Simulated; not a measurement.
# Dielectric response of SrTe (001) films

How well do thin rocksalt SrTe (001) films screen a perpendicular field?

Calculated with an electronic-structure code; plane-wave DFT, PBEsol, built-in PAW.

### Step 1. The starting structure

The cell holds 6 atoms: 3 Sr and 3 Te. Its edges and angles: a = 4.709 Å, b = 4.709 Å, c = 24.660 Å, α = 90.0°, β = 90.0°, γ = 90.0°. It derives from SrTe (rocksalt SrTe). Vacuum lies along c.

### Step 2. Relaxation, 6 atoms, units 3

The structure is relaxed first, because levels and dipoles at a surface follow the positions of the outer atoms.

The input, input.yaml:

```yaml
crystal:
  lattice:
    - [4.70933116, 0.0, 0.0]
    - [0.0, 4.70933116, 0.0]
    - [0.0, 0.0, 24.66]
  atoms:
    - { symbol: Sr, position: [0.5, 0.5, 0.3649635036] }
    - { symbol: Te, position: [0.0, 0.0, 0.3649635036] }
    - { symbol: Sr, position: [0.0, 0.0, 0.5] }
    - { symbol: Te, position: [0.5, 0.5, 0.5] }
    - { symbol: Sr, position: [0.5, 0.5, 0.6350364964] }
    - { symbol: Te, position: [0.0, 0.0, 0.6350364964] }
kpoints:
  mp_grid: { grid: [6, 6, 1] }
hamiltonian:
  xc: pbesol
scf:
  occupations: { method: fixed }
  convergence: { dr2_threshold: 1.0e-09 }
efield:
  axis: 3
  dipole_correction: true
  ramp_position: 0.97
  ramp_width: 0.06
relax:
  f_tol: 0.003
  max_steps: 100
output:
  eigenvalues: true
  write_potential: true
  write_density: true
  volumetric_format: npy
```

The run is started by

```sh
dft run input.yaml --threads 4 --pin off --max-ram 8192MiB --backend cpu --events-out ev --progress --plain --runs-dir out
```

Numbers of over 12 decimals in the logs are rounded to 6 here.

Log:

```text
Engine: dft, aarch64-unknown-linux-gnu
Pseudopotentials: kind: paw
Pseudopotential: Sr, paw, valence charge 10, recommended cutoff 420 eV (normal), Sr.paw
Pseudopotential: Te, paw, valence charge 16, recommended cutoff 420 eV (normal), Te.paw
Functional definition: PBEsol
  exchange = pbesol_x
  correlation = pbesol_c
Crystal: 6 atoms, lattice volume = 546.905 Å³
Basis set: ecut = 420 eV, 10667 PW (Γ), exchange–correlation on 64×64×360 points (8 copies of the dense FFT grid, shifted against one another)
Bands: 47, of which v1, the nominal top of the filled ones, is band 39 counted from 1 (38 counted from 0)
Symmetry: 8 space group operations
k-points: 10 of 36
Non-local potential: Sr, projectors of the file, l = 0: 3, l = 1: 2, l = 2: 2
Non-local potential: Te, projectors of the file, l = 0: 2, l = 1: 2, l = 2: 2, l = 3: 2
PAW form: soft (Blöchl's): semilocal exchange-correlation on the pseudo side does not see the compensation charge
PAW frozen core: Sr, regenerated for the run's functional, and the local potential with it (the file was generated under x = pbe(κ = 0.804, μ = 0.219515), c = pbe(β = 0.066725))
PAW frozen core: Te, regenerated for the run's functional, and the local potential with it (the file was generated under x = pbe(κ = 0.804, μ = 0.219515), c = pbe(β = 0.066725))
PAW one-centre angular grid: Sr, 110 points (default); XC on 64 Gauss nodes
PAW one-centre angular grid: Te, 590 points (default); XC on 64 Gauss nodes
Initial density: superposition of atomic densities (neutral atoms: chi_scale 0, normalization atom), corrected by the library's trained network
Initial wavefunctions: pseudopotential atomic-orbital guess
Functional: x = pbesol(κ = 0.804, μ = 0.123457), c = pbesol(β = 0.046)
SCF iter   1: F=—  HF=-31190.647638 eV  |F-HF|=—  |Δ(HF+E_count)|=         —  Δρ=1.27e-3  dr2=3.45e-2  ethr=1.77e-3  p=0.000 e·Å  D=4.60e-14 V/Å  ΔV_dip=-0.00 eV  dr2_dipole=1.98e-10  V_vac-E_F(+/−)=4.26/4.26 eV  ⟨swp⟩=7.5  Hψ=1940  notcnv=0  defer=56
efield: sawtooth ramp at fractional position 0.9700 (set: `efield.ramp_position`, or a place that a band, a saddle search or an elastic batch's reference lends), width 0.0600; the density the first Hamiltonian is built on has a dipole p = 0.000 e·Å; the dipole correction subtracts the counter field D = 4.60e-14 V/Å, which shifts the + side's vacuum level by -0.00 eV against the − side's; the planar-averaged density in the ramp window peaks in size at 8.1e-6 e/Å³
preconditioner: auto → Resta (q_TF=auto, 1.972 Å⁻¹)  ε∞=2.2  [insulator: Δε(μ)=1.807 eV  Ē_g=7.102 eV  n_scr=78 (ndim 8)  ℏωp=7.8 eV  f_vac=0.561  ε∞_Penn≈2.2  vacuum switching on, ρ_ref=3.7e-3 e/Å³]
SCF iter   2: F=—  HF=-31190.644932 eV  |F-HF|=—  |Δ(HF+E_count)|=   2.71e-3  Δρ=6.73e-4  dr2=3.15e-3  ethr=4.43e-5  p=0.000 e·Å  D=2.77e-6 V/Å  ΔV_dip=-0.00 eV  dr2_dipole=6.08e-10  V_vac-E_F(+/−)=4.19/4.19 eV  ⟨swp⟩=4.4  Hψ=841  notcnv=0  defer=60
density mixer auto → msr1: gapped (density of states about μ 0.04 of a free-electron gas's, 78 screened modes)
SCF iter   3: F=—  HF=-31190.645980 eV  |F-HF|=—  |Δ(HF+E_count)|=   1.05e-3  Δρ=3.33e-4  dr2=6.93e-4  ethr=4.04e-6  p=-0.000 e·Å  D=-1.98e-6 V/Å  ΔV_dip=0.00 eV  dr2_dipole=2.92e-10  V_vac-E_F(+/−)=4.21/4.21 eV  ⟨swp⟩=3.8  Hψ=856  notcnv=0  defer=60
SCF iter   4: F=—  HF=-31190.646330 eV  |F-HF|=—  |Δ(HF+E_count)|=   3.50e-4  Δρ=7.93e-5  dr2=4.23e-5  ethr=8.88e-7  p=0.000 e·Å  D=4.26e-6 V/Å  ΔV_dip=-0.00 eV  dr2_dipole=1.14e-9  V_vac-E_F(+/−)=4.21/4.21 eV  ⟨swp⟩=2.7  Hψ=561  notcnv=0  defer=60
SCF iter   5: F=—  HF=-31190.646338 eV  |F-HF|=—  |Δ(HF+E_count)|=   8.50e-6  Δρ=1.55e-5  dr2=1.37e-6  ethr=5.42e-8  p=-0.000 e·Å  D=-5.14e-6 V/Å  ΔV_dip=0.00 eV  dr2_dipole=1.64e-9  V_vac-E_F(+/−)=4.21/4.21 eV  ⟨swp⟩=2.0  Hψ=587  notcnv=0  defer=60
SCF iter   6: F=—  HF=-31190.646453 eV  |F-HF|=—  |Δ(HF+E_count)|=   1.14e-4  Δρ=3.30e-6  dr2=8.06e-8  ethr=1.76e-9  p=0.000 e·Å  D=1.01e-5 V/Å  ΔV_dip=-0.00 eV  dr2_dipole=6.32e-9  V_vac-E_F(+/−)=4.21/4.21 eV  ⟨swp⟩=2.0  Hψ=624  notcnv=0  defer=59
SCF iter   7: F=—  HF=-31190.646453 eV  |F-HF|=—  |Δ(HF+E_count)|=   7.19e-8  Δρ=9.99e-7  dr2=4.30e-8  ethr=1.03e-10  p=-0.000 e·Å  D=-1.76e-5 V/Å  ΔV_dip=0.00 eV  dr2_dipole=2.01e-8  V_vac-E_F(+/−)=4.21/4.21 eV  ⟨swp⟩=2.5  Hψ=778  notcnv=0  defer=59
SCF iter   8: F=—  HF=-31190.646453 eV  |F-HF|=—  |Δ(HF+E_count)|=   7.80e-9  Δρ=4.41e-7  dr2=4.57e-9  ethr=5.51e-11  p=0.000 e·Å  D=5.31e-6 V/Å  ΔV_dip=-0.00 eV  dr2_dipole=1.80e-9  V_vac-E_F(+/−)=4.21/4.21 eV  ⟨swp⟩=2.7  Hψ=677  notcnv=0  defer=59
SCF iter   9: F=-31190.646453 eV  HF=-31190.646453 eV  |F-HF|=1.02e-10  |Δ(HF+E_count)|=  3.49e-10  Δρ=1.39e-7  dr2=2.03e-10  ethr=1.28e-12  p=0.000 e·Å  D=6.66e-7 V/Å  ΔV_dip=-0.00 eV  dr2_dipole=3.04e-11  V_vac-E_F(+/−)=4.21/4.21 eV  ⟨swp⟩=42.0  Hψ=5125  notcnv=0
SCF 1 converged in 9 iterations: F = -31190.646453 eV  dr2 = 2.03e-10
  greatest PAW one-centre occupation: 0.998 electrons in one spin orbital (limit 2), on the Te atom at site 3 (counted from 0), in its partial waves of l = 2
relax step   1: F+E_penalty+E_count = -31190.64645271 eV  Δ(F+E_penalty+E_count) = +0.000e0 eV  max|allowed force component| = 3.738e-1 eV/Å  Δτ_max = 0.0000 Å  (9 SCF iters, accepted)
Initial density: handed on by an earlier stage of this run
Initial wavefunctions: those handed on with the density
iter 1 solved again at ethr=6.75e-5 eV; its pass at ethr=3.10e-3 eV (dr2=5.26e-2 eV) is discarded
SCF iter   1: F=—  HF=-31190.673608 eV  |F-HF|=—  |Δ(HF+E_count)|=         —  Δρ=2.19e-3  dr2=5.62e-2  ethr=6.75e-5  p=0.000 e·Å  D=6.66e-7 V/Å  ΔV_dip=-0.00 eV  dr2_dipole=8.28e-11  V_vac-E_F(+/−)=4.29/4.29 eV  ⟨swp⟩=2.5  Hψ=1875  notcnv=0  defer=60
efield: sawtooth ramp at fractional position 0.9700 (set: `efield.ramp_position`, or a place that a band, a saddle search or an elastic batch's reference lends), width 0.0600; the density the first Hamiltonian is built on has a dipole p = 0.000 e·Å; the dipole correction subtracts the counter field D = 6.66e-7 V/Å, which shifts the + side's vacuum level by -0.00 eV against the − side's; the planar-averaged density in the ramp window peaks in size at 1.2e-6 e/Å³
preconditioner: auto → Resta (q_TF=auto, 1.972 Å⁻¹)  ε∞=2.2  [insulator: Δε(μ)=1.843 eV  Ē_g=7.095 eV  n_scr=78 (ndim 8)  ℏωp=7.8 eV  f_vac=0.572  ε∞_Penn≈2.2  vacuum switching on, ρ_ref=3.7e-3 e/Å³]
[...]
SCF iter   5: F=—  HF=-31190.693518 eV  |F-HF|=—  |Δ(HF+E_count)|=   2.13e-5  Δρ=1.68e-5  dr2=1.93e-6  ethr=4.06e-8  p=-0.000 e·Å  D=-9.84e-7 V/Å  ΔV_dip=0.00 eV  dr2_dipole=4.59e-11  V_vac-E_F(+/−)=4.51/4.51 eV  ⟨swp⟩=2.0  Hψ=666  notcnv=0  defer=59  κ⁻¹=2.1e-4(r=4)
SCF iter   6: F=—  HF=-31190.693632 eV  |F-HF|=—  |Δ(HF+E_count)|=   1.14e-4  Δρ=5.85e-6  dr2=1.83e-7  ethr=2.47e-9  p=0.000 e·Å  D=9.10e-7 V/Å  ΔV_dip=-0.00 eV  dr2_dipole=5.28e-11  V_vac-E_F(+/−)=4.51/4.51 eV  ⟨swp⟩=2.0  Hψ=667  notcnv=0  defer=51  κ⁻¹=2.3e-5(r=5)
SCF iter   7: F=—  HF=-31190.693632 eV  |F-HF|=—  |Δ(HF+E_count)|=   3.20e-7  Δρ=1.36e-6  dr2=1.17e-8  ethr=2.34e-10  p=-0.000 e·Å  D=-1.19e-6 V/Å  ΔV_dip=0.00 eV  dr2_dipole=8.82e-11  V_vac-E_F(+/−)=4.51/4.51 eV  ⟨swp⟩=2.0  Hψ=688  notcnv=0  defer=51  κ⁻¹=2.5e-6(r=6)
SCF iter   8: F=—  HF=-31190.693632 eV  |F-HF|=—  |Δ(HF+E_count)|=   1.86e-8  Δρ=5.77e-7  dr2=1.67e-9  ethr=1.50e-11  p=0.000 e·Å  D=1.02e-6 V/Å  ΔV_dip=-0.00 eV  dr2_dipole=6.14e-11  V_vac-E_F(+/−)=4.51/4.51 eV  ⟨swp⟩=2.1  Hψ=620  notcnv=0  defer=51  κ⁻¹=4.1e-7(r=7)
SCF iter   9: F=-31190.693632 eV  HF=-31190.693632 eV  |F-HF|=6.55e-11  |Δ(HF+E_count)|=   2.56e-9  Δρ=2.07e-7  dr2=2.47e-10  ethr=1.28e-12  p=-0.000 e·Å  D=-6.72e-7 V/Å  ΔV_dip=0.00 eV  dr2_dipole=3.08e-11  V_vac-E_F(+/−)=4.51/4.51 eV  ⟨swp⟩=22.8  Hψ=3795  notcnv=0
SCF 3 converged in 9 iterations: F = -31190.693632 eV  dr2 = 2.47e-10
relax step   3: F+E_penalty+E_count = -31190.69363195 eV  Δ(F+E_penalty+E_count) = -1.338e-2 eV  max|allowed force component| = 1.615e-2 eV/Å  Δτ_max = 0.0537 Å  (9 SCF iters, accepted)
SCF iter   1: F=—  HF=-31190.693641 eV  |F-HF|=—  |Δ(HF+E_count)|=         —  Δρ=8.72e-5  dr2=9.01e-5  ethr=1.36e-6  p=-0.000 e·Å  D=-6.72e-7 V/Å  ΔV_dip=0.00 eV  dr2_dipole=6.20e-11  V_vac-E_F(+/−)=4.51/4.51 eV  ⟨swp⟩=4.0  Hψ=884  notcnv=0  defer=60
efield: sawtooth ramp at fractional position 0.9700 (set: `efield.ramp_position`, or a place that a band, a saddle search or an elastic batch's reference lends), width 0.0600; the density the first Hamiltonian is built on has a dipole p = -0.000 e·Å; the dipole correction subtracts the counter field D = -6.72e-7 V/Å, which shifts the + side's vacuum level by +0.00 eV against the − side's; the planar-averaged density in the ramp window peaks in size at 2.6e-6 e/Å³
preconditioner: auto → Resta (q_TF=auto, 1.972 Å⁻¹)  ε∞=2.2  [insulator: Δε(μ)=1.810 eV  Ē_g=7.056 eV  n_scr=78 (ndim 8)  ℏωp=7.8 eV  f_vac=0.567  ε∞_Penn≈2.2  vacuum switching on, ρ_ref=3.6e-3 e/Å³]
SCF iter   2: F=—  HF=-31190.693647 eV  |F-HF|=—  |Δ(HF+E_count)|=   5.82e-6  Δρ=4.06e-5  dr2=1.17e-5  ethr=1.16e-7  p=0.000 e·Å  D=8.04e-7 V/Å  ΔV_dip=-0.00 eV  dr2_dipole=1.81e-11  V_vac-E_F(+/−)=4.51/4.51 eV  ⟨swp⟩=2.0  Hψ=674  notcnv=0  defer=60  κ⁻¹=1.0e0(r=1)
density mixer auto → broyden: gapped, where msr1 would fit the directions that read negative (density of states about μ 0.04 of a free-electron gas's, 78 screened modes)
SCF iter   3: F=—  HF=-31190.693630 eV  |F-HF|=—  |Δ(HF+E_count)|=   1.74e-5  Δρ=2.22e-5  dr2=3.45e-6  ethr=1.49e-8  p=0.000 e·Å  D=1.15e-8 V/Å  ΔV_dip=-0.00 eV  dr2_dipole=5.17e-12  V_vac-E_F(+/−)=4.51/4.51 eV  ⟨swp⟩=2.0  Hψ=585  notcnv=0  defer=56  κ⁻¹=4.4e-2(r=2)
SCF iter   4: F=—  HF=-31190.693751 eV  |F-HF|=—  |Δ(HF+E_count)|=   1.21e-4  Δρ=4.50e-6  dr2=2.27e-7  ethr=4.42e-9  p=0.000 e·Å  D=6.37e-7 V/Å  ΔV_dip=-0.00 eV  dr2_dipole=6.04e-12  V_vac-E_F(+/−)=4.51/4.51 eV  ⟨swp⟩=2.0  Hψ=579  notcnv=0  defer=53  κ⁻¹=1.8e-3(r=3)
SCF iter   5: F=—  HF=-31190.693751 eV  |F-HF|=—  |Δ(HF+E_count)|=   1.68e-7  Δρ=1.39e-6  dr2=1.58e-8  ethr=2.91e-10  p=-0.000 e·Å  D=-1.51e-7 V/Å  ΔV_dip=0.00 eV  dr2_dipole=1.49e-11  V_vac-E_F(+/−)=4.51/4.51 eV  ⟨swp⟩=2.0  Hψ=660  notcnv=0  defer=53  κ⁻¹=1.8e-4(r=4)
SCF iter   6: F=—  HF=-31190.693751 eV  |F-HF|=—  |Δ(HF+E_count)|=   3.17e-8  Δρ=4.97e-7  dr2=1.61e-9  ethr=2.03e-11  p=0.000 e·Å  D=8.47e-7 V/Å  ΔV_dip=-0.00 eV  dr2_dipole=1.53e-11  V_vac-E_F(+/−)=4.51/4.51 eV  ⟨swp⟩=2.0  Hψ=660  notcnv=0  defer=53  κ⁻¹=2.6e-5(r=5)
SCF iter   7: F=-31190.693751 eV  HF=-31190.693751 eV  |F-HF|=2.29e-10  |Δ(HF+E_count)|=   3.59e-9  Δρ=1.66e-7  dr2=2.12e-10  ethr=1.28e-12  p=-0.000 e·Å  D=-1.59e-7 V/Å  ΔV_dip=0.00 eV  dr2_dipole=1.66e-11  V_vac-E_F(+/−)=4.51/4.51 eV  ⟨swp⟩=17.5  Hψ=3332  notcnv=0
SCF 4 converged in 7 iterations: F = -31190.693751 eV  dr2 = 2.12e-10
relax step   4: F+E_penalty+E_count = -31190.69375074 eV  Δ(F+E_penalty+E_count) = -1.188e-4 eV  max|allowed force component| = 2.632e-3 eV/Å  Δτ_max = 0.0051 Å  (7 SCF iters, accepted)
WARN: The output density's exchange-correlation potential varies sharply where the density is thin. Do not read a vacuum level from v_tot or v_xc, or from such a field of the output density. On a cell that repeats whose density bears no net charge and no dipole along the vacuum's axis use v_es (v_loc + v_h of the components); under efield.dipole_correction with no amplitude use v_es + v_field, which holds any externa [...]
SCF converged after 7 iterations
Stability not checked: this state was not tested for a lower state beside it, because the mixer in use, unlike msr1, does not test its closes by its own steps (another_mixer; see scf.mixing.algorithm and scf.lower_state_search)
Free energy (F): -31190.693751 eV
Harris-Foulkes:  -31190.693751 eV  (|F-HF|=2.29e-10)
Internal energy: -31190.693751 eV  (E = F + TS)
E sigma→0 (E₀):  -31190.693751 eV
Fermi energy:    -0.012205 eV
Dipole field:    D = 0.000003 V/Å  (p = 0.000010 e·Å, saw-weighted, corrected)
Work function:   Φ+ = 4.5109 eV   Φ− = 4.5110 eV
Levels:          The Fermi level and band energies are counted from a zero that moves with the ramp; work functions are not
--- Per-component energies (eV) ---
  E_band       = -1633.844691
  E_kinetic    = 1276.812629
  E_local      = -45109.291393  (includes V_loc(G=0)·N_el)
  E_nonlocal   = -312.467918
  E_hartree    = 22289.019588
  E_xc         = -885.300897
  E_vxc        = -797.407244  (∫ρ·V_xc dr)
  E_paw        = -21689.739362  (= ΣΔE_a)
  E_vpaw       = -1269.530388  (= ΣTr[D̂ρ^β])
  E_aug_tail   = -0.000529  (compensation charges beyond the density's cutoff)
  E_efield     = 0.000000  (sawtooth field / dipole correction)
  E_vefield    = 0.000000  (∫n·V_field dr)
  E_ewald      = 13238.746644
  E_core_change = 1.527488  (= ΣΔE_core)
  E_smearing   = -0.000000  (= −TS)
  E_closure    = -0.000000  (closes the sum)
  Σ components = -31190.693751   (vs F -31190.693751, Δ=0.00e0)
--- Forces (eV/Å), atoms counted from 1 ---
  atom   1  Sr     0.00000000     0.00000000     0.00187331
  atom   2  Te    -0.00000000     0.00000000     0.00263173
  atom   3  Sr    -0.00000000     0.00000000    -0.00000103
  atom   4  Te     0.00000000     0.00000000     0.00000164
  atom   5  Sr     0.00000000     0.00000000    -0.00187621
  atom   6  Te     0.00000000     0.00000000    -0.00263162
  max |Σ_I F_I| component: 2.19e-6 eV/Å
--- Band table (eV; the first three rows and the last of 10) ---
  k-point 0: bands = [... 35 lower, -0.1989, -0.1989, -0.0122, -0.0122, 1.7993, 2.3409, 2.6109, 3.0127, ... 4 higher]
  k-point 1: bands = [... 35 lower, -0.6598, -0.4276, -0.3922, -0.2598, 2.3563, 2.7780, 2.9964, 3.3262, ... 4 higher]
  k-point 2: bands = [... 35 lower, -0.7952, -0.7162, -0.6560, -0.6335, 3.1667, 3.2972, 3.6567, 3.9002, ... 4 higher]
  k-point 9: bands = [... 35 lower, -0.9186, -0.9186, -0.7573, -0.2969, 2.1330, 2.1330, 3.6449, 3.6449, ... 4 higher]
--- Relaxed structure (4 steps of the walk, 4 accepted, 0 SCFs on fresh bases) ---
  F+E_penalty+E_count = -31190.69375074 eV   max|allowed force component| = 2.632e-3 eV/Å
  atoms:
    - { symbol: Sr, position: [0.500000, 0.500000, 0.369654] }
    - { symbol: Te, position: [0, 0.0, 0.364547] }
    - { symbol: Sr, position: [0, 0.0, 0.500000] }
    - { symbol: Te, position: [0.500000, 0.500000, 0.500000] }
    - { symbol: Sr, position: [0.500000, 0.500000, 0.630346] }
    - { symbol: Te, position: [0, 0.0, 0.635453] }
```

The job ended after 31 s (4 threads of Arm Neoverse V1, shared host; peak memory 0.98 GiB).

Step by step:

| step | energy less that of the first step (eV) | largest force component (eV/Å) |
| --- | --- | --- |
| 1 | 0.0000 | 0.3738 |
| 2 | -0.0338 | 0.2170 |
| 3 | -0.0472 | 0.0161 |
| 4 | -0.0473 | 0.0026 |

Forces are held to the 8 operations that the run works with; a distortion that breaks them can't arise in this run.

The atoms that moved most (Å):

| atom | dx | dy | dz | length |
| --- | --- | --- | --- | --- |
| Sr1 | 0.000 | 0.000 | 0.116 | 0.116 |
| Sr5 | 0.000 | 0.000 | -0.116 | 0.116 |
| Te2 | 0.000 | 0.000 | -0.010 | 0.010 |
| Te6 | 0.000 | 0.000 | 0.010 | 0.010 |

The relaxed structure:

```xyz
6
Lattice="4.7093 0.0000 0.0000 0.0000 4.7093 0.0000 0.0000 0.0000 24.6600" Properties=species:S:1:pos:R:3
Sr    2.3547    2.3547    9.1157
Te    0.0000    0.0000    8.9897
Sr    0.0000    0.0000   12.3300
Te    2.3547    2.3547   12.3300
Sr    2.3547    2.3547   15.5443
Te    0.0000    0.0000   15.6703
```

This step gave:

| Item | Value |
| --- | --- |
| gap on the k-mesh | 1.812 eV |
| dipole along the normal | 9.54e-6 e·Å |
| ionisation energy, upper face | 4.511 eV |
| electron affinity, upper face | 2.699 eV |

Running mean over 3.33 Å of the planar mean; the ramp of the sawtooth is left out. Table of electron's electrostatic potential energy less the highest filled level by z:

| z (Å) | electron's electrostatic potential energy less the highest filled level (eV) |
| --- | --- |
| 3.5 | 4.51 |
| 4.0 | 4.51 |
| 4.5 | 4.51 |
| 5.0 | 4.49 |
| 5.5 | 4.46 |
| 6.0 | 4.32 |
| 6.5 | 3.86 |
| 7.0 | 2.71 |
| 7.5 | 0.857 |
| 8.0 | -0.988 |
| 8.5 | -1.83 |
| 9.0 | -2.03 |
| 9.5 | -2.08 |
| 10.0 | -2.15 |
| 10.5 | -2.39 |
| 11.0 | -2.39 |
| 11.5 | -2.18 |
| 12.0 | -2.12 |
| 12.5 | -2.11 |
| 13.0 | -2.15 |
| 13.5 | -2.31 |
| 14.0 | -2.44 |
| 14.5 | -2.22 |
| 15.0 | -2.09 |
| 15.5 | -2.05 |
| 16.0 | -1.93 |
| 16.5 | -1.37 |
| 17.0 | 0.201 |
| 17.5 | 2.18 |
| 18.0 | 3.57 |
| 18.5 | 4.24 |
| 19.0 | 4.43 |
| 19.5 | 4.49 |
| 20.0 | 4.50 |
| 20.5 | 4.51 |
| 21.0 | 4.51 |
| 21.5 | 4.51 |

The relaxation took 4 steps and lowered the energy by 0.047 eV; the largest force on the free atoms ends at 0.0026 eV/Å.

The gap is 1.81 eV, with the valence edge 4.51 eV and the conduction edge 2.70 eV under the upper vacuum level.

### Step 3. Single point, 6 atoms, units 3, field 0.1 V/Å

A sawtooth potential applies the field, turning back in the middle of the vacuum. With the dipole correction the typed value is the field outside the slab. The induced dipole is small, so the SCF threshold is tight.

The input, input.yaml:

```yaml
crystal:
  lattice:
    - [4.70933116, 0.0, 0.0]
    - [0.0, 4.70933116, 0.0]
    - [0.0, 0.0, 24.66]
  atoms:
    - { symbol: Sr, position: [0.5, 0.5, 0.3696541294] }
    - { symbol: Te, position: [0.0, 0.0, 0.3645474657] }
    - { symbol: Sr, position: [0.0, 0.0, 0.500000016] }
    - { symbol: Te, position: [0.5, 0.5, 0.4999999761] }
    - { symbol: Sr, position: [0.5, 0.5, 0.6303459096] }
    - { symbol: Te, position: [0.0, 0.0, 0.6354525032] }
kpoints:
  mp_grid: { grid: [6, 6, 1] }
hamiltonian:
  xc: pbesol
scf:
  occupations: { method: fixed }
  convergence: { dr2_threshold: 1.0e-10 }
efield:
  axis: 3
  dipole_correction: true
  ramp_position: 0.97
  ramp_width: 0.06
  amplitude: 0.1
output:
  write_potential: true
  write_density: true
  volumetric_format: npy
```

Log:

```text
[...]
Crystal: 6 atoms, lattice volume = 546.905 Å³
Basis set: ecut = 420 eV, 10667 PW (Γ)
Bands: 47, of which v1, the nominal top of the filled ones, is band 39 counted from 1 (38 counted from 0)
Symmetry: 8 space group operations
k-points: 10 of 36
[...]
SCF iter   1: F=—  HF=-31191.509656 eV  |F-HF|=—  |Δ(HF+E_count)|=         —  Δρ=1.25e-2  dr2=3.07e0  ethr=3.10e-3  p=0.122 e·Å  D=4.03e-2 V/Å  ΔV_dip=-0.99 eV  dr2_dipole=1.22e-3  V_vac-E_F(+/−)=7.83/6.58 eV  ⟨swp⟩=8.3  Hψ=2125  notcnv=0  defer=52
[...]
SCF iter  13: F=-31190.699207 eV  HF=-31190.699207 eV  |F-HF|=2.18e-11  |Δ(HF+E_count)|=  3.38e-10  Δρ=4.19e-8  dr2=8.75e-12  ethr=1.00e-12  p=0.108 e·Å  D=3.58e-2 V/Å  ΔV_dip=-0.88 eV  dr2_dipole=2.66e-13  V_vac-E_F(+/−)=5.15/3.78 eV  ⟨swp⟩=24.0  Hψ=3173  notcnv=0
SCF 1 converged in 13 iterations: F = -31190.699207 eV  dr2 = 8.75e-12
[...]
SCF converged after 13 iterations
[...]
Free energy (F): -31190.699207 eV
[...]
Internal energy: -31190.699207 eV  (E = F + TS)
E sigma→0 (E₀):  -31190.699207 eV
Fermi energy:    -0.002028 eV
Dipole field:    D = 0.035819 V/Å  (p = 0.108260 e·Å, saw-weighted, corrected)
Work function:   not extracted (applied field tilts the vacuum); planar V_es + V_field profile in the machine report
[...]
--- Band table (eV; the first three rows and the last of 10) ---
  k-point 0: bands = [... 35 lower, -0.2098, -0.2098, -0.0020, -0.0020, 1.7963, 2.3402, 2.5940, 3.0138, ... 4 higher]
  k-point 1: bands = [... 35 lower, -0.6520, -0.4246, -0.4076, -0.2453, 2.3524, 2.7731, 2.9781, 3.3105, ... 4 higher]
  k-point 2: bands = [... 35 lower, -0.8062, -0.7448, -0.6287, -0.6227, 3.1344, 3.3174, 3.6458, 3.8714, ... 4 higher]
  k-point 9: bands = [... 35 lower, -0.9147, -0.9147, -0.7647, -0.2914, 2.1310, 2.1310, 3.6438, 3.6438, ... 4 higher]
```

It took 10 s on 4 threads; peak memory 0.95 GiB; 40 s of CPU time.

Numbers from this step:

- gap on the k-mesh: 1.798 eV
- dipole along the normal: 0.1083 e·Å

The dipole is 0.108 e·Å, and the gap on the mesh 1.798 eV.

[end of part 1 of 4]

[Logs are printed without paths, hosts, clocks, repeated set-up lines and the standing remarks that a program may print on its own settings, such as how far it seeks lower states.]

[Hosts, paths, dates, database ids (printed as entryN), source tags and the programs' standing remarks are cut or masked in the printed files.]

[Maps of the electrostatic potential energy from the program leave out the sawtooth potential of an applied field or a dipole correction, so their vacuum need not be flat; planar profiles and work functions include it.]
